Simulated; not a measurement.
Records of electronic-structure calculations. Some values are withheld and marked by numbers in brackets.

```xyz
16
Lattice="-4.073 4.073 4.073 4.073 -4.073 4.073 4.073 4.073 -4.073" Properties=species:S:1:pos:R:3 pbc="T T T" subject="Core levels in a random alloy: ZrAl15 (Zr on 6 % of the Al sites, one arrangement)" method="DFT, PBE, plane-wave PAW, default files, scalar-relativistic" program="unnamed code" settings_of_one_run="cutoff 420 eV, 6×6×6 k-mesh, Fermi-Dirac occupations, smearing width 0.08 eV, photon energies (21.2, 150, 600, 1486.7, 9251.7) eV, gaussian fwhm 0.1 eV, lorentzian fwhm at zero 0.05 eV, lorentzian slope 0.08 eV per eV, sample temperature 77 K, light linear, analyser angle 10 deg from the beam (unpolarised) or the polarisation (linear), emission gaussian fwhm 0.3 eV, DOS method Gaussian, paw, PAW set soft 2" cost="3 runs, 5.5 min in all on 4 threads of Intel Xeon at 2.50GHz (Skylake/Cascade Lake), shared host (the runs of this entry)" notes="At 1486.7 eV the valence spectrum has its highest listed peaks within 13 eV at 0.5 eV (mixed, Zr 4d leading), 0.8 eV (mixed, Zr 4d leading), 1.1 eV (mixed, Al 3s leading), 1.4 eV (mixed, Al 3s leading) and 1.9 eV (Al 3s), and the deeper Zr 4p line at 26.6 eV is higher still (without the spin–orbit splitting that a measurement shows)." spread_of_the_al_level_over_the_listed_sites="[1]" strongest_listed_peak_within_13_ev_of_the_zero_at_1486p7_ev="0.5 eV binding, led by Zr 4d" strongest_listed_peak_within_13_ev_of_the_zero_at_21p2_ev="0.5 eV binding, mostly Zr 4d" zr_4d_centre_of_the_filled_part="-2.26 eV (3.6 states an atom)"
Al    4.073    2.017   -2.056
Al    4.073    0.000    0.000
Al    4.073   -2.017    2.056
Al    2.017    4.073   -2.056
Al    0.000    0.000    0.000
Al    2.017    2.017    0.000
Al    2.056    0.000    2.017
Al    4.073    2.017    2.056
Al    2.056   -2.056    4.073
Al    0.000    4.073    0.000
Al    0.000    2.056    2.017
Al    2.017    4.073    2.056
Zr    0.000    0.000    4.073
Al    2.056    2.056    4.073
Al   -2.017    4.073    2.056
Al   -2.056    2.056    4.073
```

**Question.** What are the withheld values?

[1] spread of the Al level over the listed sites (ZrAl15): 0.24 eV. Over the listed sites the core levels spread as follows: Al 0.24 eV.

[Logs are printed without paths, hosts, clocks, repeated set-up lines and the standing remarks that a program may print on its own settings, such as how far it seeks lower states.]

[Hosts, paths, dates, database ids (printed as entryN), source tags and the programs' standing remarks are cut or masked in the printed files.]

[Maps of the electrostatic potential energy from the program leave out the sawtooth potential of an applied field or a dipole correction, so their vacuum need not be flat; work functions include it.]
